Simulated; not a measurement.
Computed results, one entry a study.

### Simulated STM of Rh(100)-(3x1) missing row

The cell holds 11 atoms: 11 Rh. Its edges and angles: a = 8.061 Å, b = 2.687 Å, c = 22.700 Å, α = 90.0°, β = 90.0°, γ = 90.0°. Vacuum lies along c.

```xyz
11
Lattice="8.0610 0.0000 0.0000 0.0000 2.6870 0.0000 0.0000 0.0000 22.7000" Properties=species:S:1:pos:R:3
Rh    1.3435    1.3435    8.5000
Rh    4.0305    1.3435    8.5000
Rh    6.7175    1.3435    8.5000
Rh    0.0000    0.0000   10.4000
Rh    2.6870    0.0000   10.4000
Rh    5.3740    0.0000   10.4000
Rh    1.3435    1.3435   12.2443
Rh    4.0806    1.3435   12.3195
Rh    6.6675    1.3435   12.3195
Rh    0.0263    0.0000   14.0788
Rh    2.6607    0.0000   14.0788
```

- method: plane-wave DFT, PBE-D3(BJ), built-in PAW; Tersoff-Hamann images (and 3 further levels or steps)
- program: unnamed code
- settings of one run: cutoff 420 eV, 8×22×1 k-mesh, Fermi-Dirac occupations, smearing width 0.05 eV, surface Rh(100)-(3x1) missing row, biases (-0.1, -0.5, -1, 0.1, 0.5, 1) V, heights (3, 5) Å
- cost: 6 runs, 9.7 min in all on 4 threads of Intel Xeon Platinum 8259CL at 2.50GHz (Skylake/Cascade Lake), shared host (the runs of this entry)
- notes: The program’s warnings: published levels not confirmed and xc potential rough in thin density. Windows of 0.1 eV or less hold few states of the mesh, so their images are sensitive to sampling. The in-plane cell was held at the value typed in, not relaxed. Spin-orbit coupling is left out, which matters for the bands of elements this heavy.
- work function: 4.80 eV
- filled states, sample bias -0.1 V, setpoint the mean density at 3 Å: corrugation 1.1 Å, highest over Rh
- filled states, sample bias -0.1 V, setpoint the mean density at 5 Å: corrugation 0.56 Å, highest 1.3 Å off the nearest upper atom (Rh)
- filled states, sample bias -0.5 V, setpoint the mean density at 3 Å: corrugation 1.2 Å, highest over Rh
- filled states, sample bias -0.5 V, setpoint the mean density at 5 Å: corrugation 0.56 Å, highest 1.3 Å off the nearest upper atom (Rh)
- filled states, sample bias -1 V, setpoint the mean density at 3 Å: corrugation 1.3 Å, highest over Rh
- filled states, sample bias -1 V, setpoint the mean density at 5 Å: corrugation 0.66 Å, highest 1.3 Å off the nearest upper atom (Rh)
- empty states, sample bias +0.1 V, setpoint the mean density at 3 Å: corrugation 1.1 Å, highest over Rh
- empty states, sample bias +0.1 V, setpoint the mean density at 5 Å: corrugation 0.46 Å, highest over Rh
- empty states, sample bias +0.5 V, setpoint the mean density at 3 Å: corrugation 1.1 Å, highest over Rh
- empty states, sample bias +0.5 V, setpoint the mean density at 5 Å: corrugation 0.57 Å, highest 1.3 Å off the nearest upper atom (Rh)
- empty states, sample bias +1 V, setpoint the mean density at 3 Å: corrugation 1.0 Å, highest over Rh
- empty states, sample bias +1 V, setpoint the mean density at 5 Å: corrugation 0.50 Å, highest 1.3 Å off the nearest upper atom (Rh)

The bright spots lie over Rh or, by bias and height, over a site between the upper atoms in the filled states and over Rh or, by bias and height, over a site between the upper atoms in the empty states, with corrugations from 0.46 to 1.3 Å. Between 3 and 5 Å the density falls as exp(−2κz) with κ from 1.11 to 1.24 Å⁻¹, so the current drops by a factor of 9.2 to 12 per ångström.

[Logs are printed without paths, hosts, clocks, repeated set-up lines and the standing remarks that a program may print on its own settings, such as how far it seeks lower states.]

[Hosts, paths, dates, database ids (printed as entryN), source tags and the programs' standing remarks are cut or masked in the printed files.]
